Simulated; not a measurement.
Rows from a G0W0 calculation on GaS/GaS (GaSe type bilayer) (G0W0 on PBE, plane waves, PAW; PAW set soft_1; 6×6×1 mesh, 496 empty bands, screening to 55 eV, PAW set soft_1 files), in eV. Spin-orbit coupling is left out.

```
row      Σx     Σc     Vxc     Z
  A   -8.29  -3.27  -12.06  0.79
  B  -10.47  -3.45  -14.84  0.78
  C  -16.84   1.60  -14.78  0.77
  D  -16.11   1.87  -13.63  0.76
  E   -8.62  -3.28  -12.50  0.79
  F  -10.27  -3.38  -14.51  0.79
```

Which rows are filled states and which are empty ones, and how can one tell?

Filled: C and D. Empty: A, B, E and F. The sign of Σc tells: for a filled state bare exchange, which holds its interaction with itself, lies below Vxc (Σx − Vxc is -2.1 eV or lower here) and screening gives part back as a positive Σc. For an empty state Σx lies above Vxc (+3.8 eV or more) and the Coulomb hole leaves Σc negative.

The run (G0W0, PBE, GaS, 8 atoms, k-mesh 6×6×1, cutoff 420 eV, 496 empty bands, screening cutoff 55 eV, contour deformation) took 19 min on 4 threads of Arm Neoverse N1, shared host.

[Paths, hosts, dates, memory and timing lines, banners, echoed tables and standing remarks are left out of the program output.]

[Logs are printed without paths, hosts, clocks, repeated set-up lines and the standing remarks that a program may print on its own settings, such as how far it seeks lower states.]

[Runs of the session that timed out or met a known fault of the program may be left out.]

[Cells called generated may have been cut or substituted from an entry of the Crystallography Open Database or the Materials Project.]

[Hosts, paths, dates, database ids (printed as entryN), source tags and the programs' standing remarks are cut or masked in the printed files.]
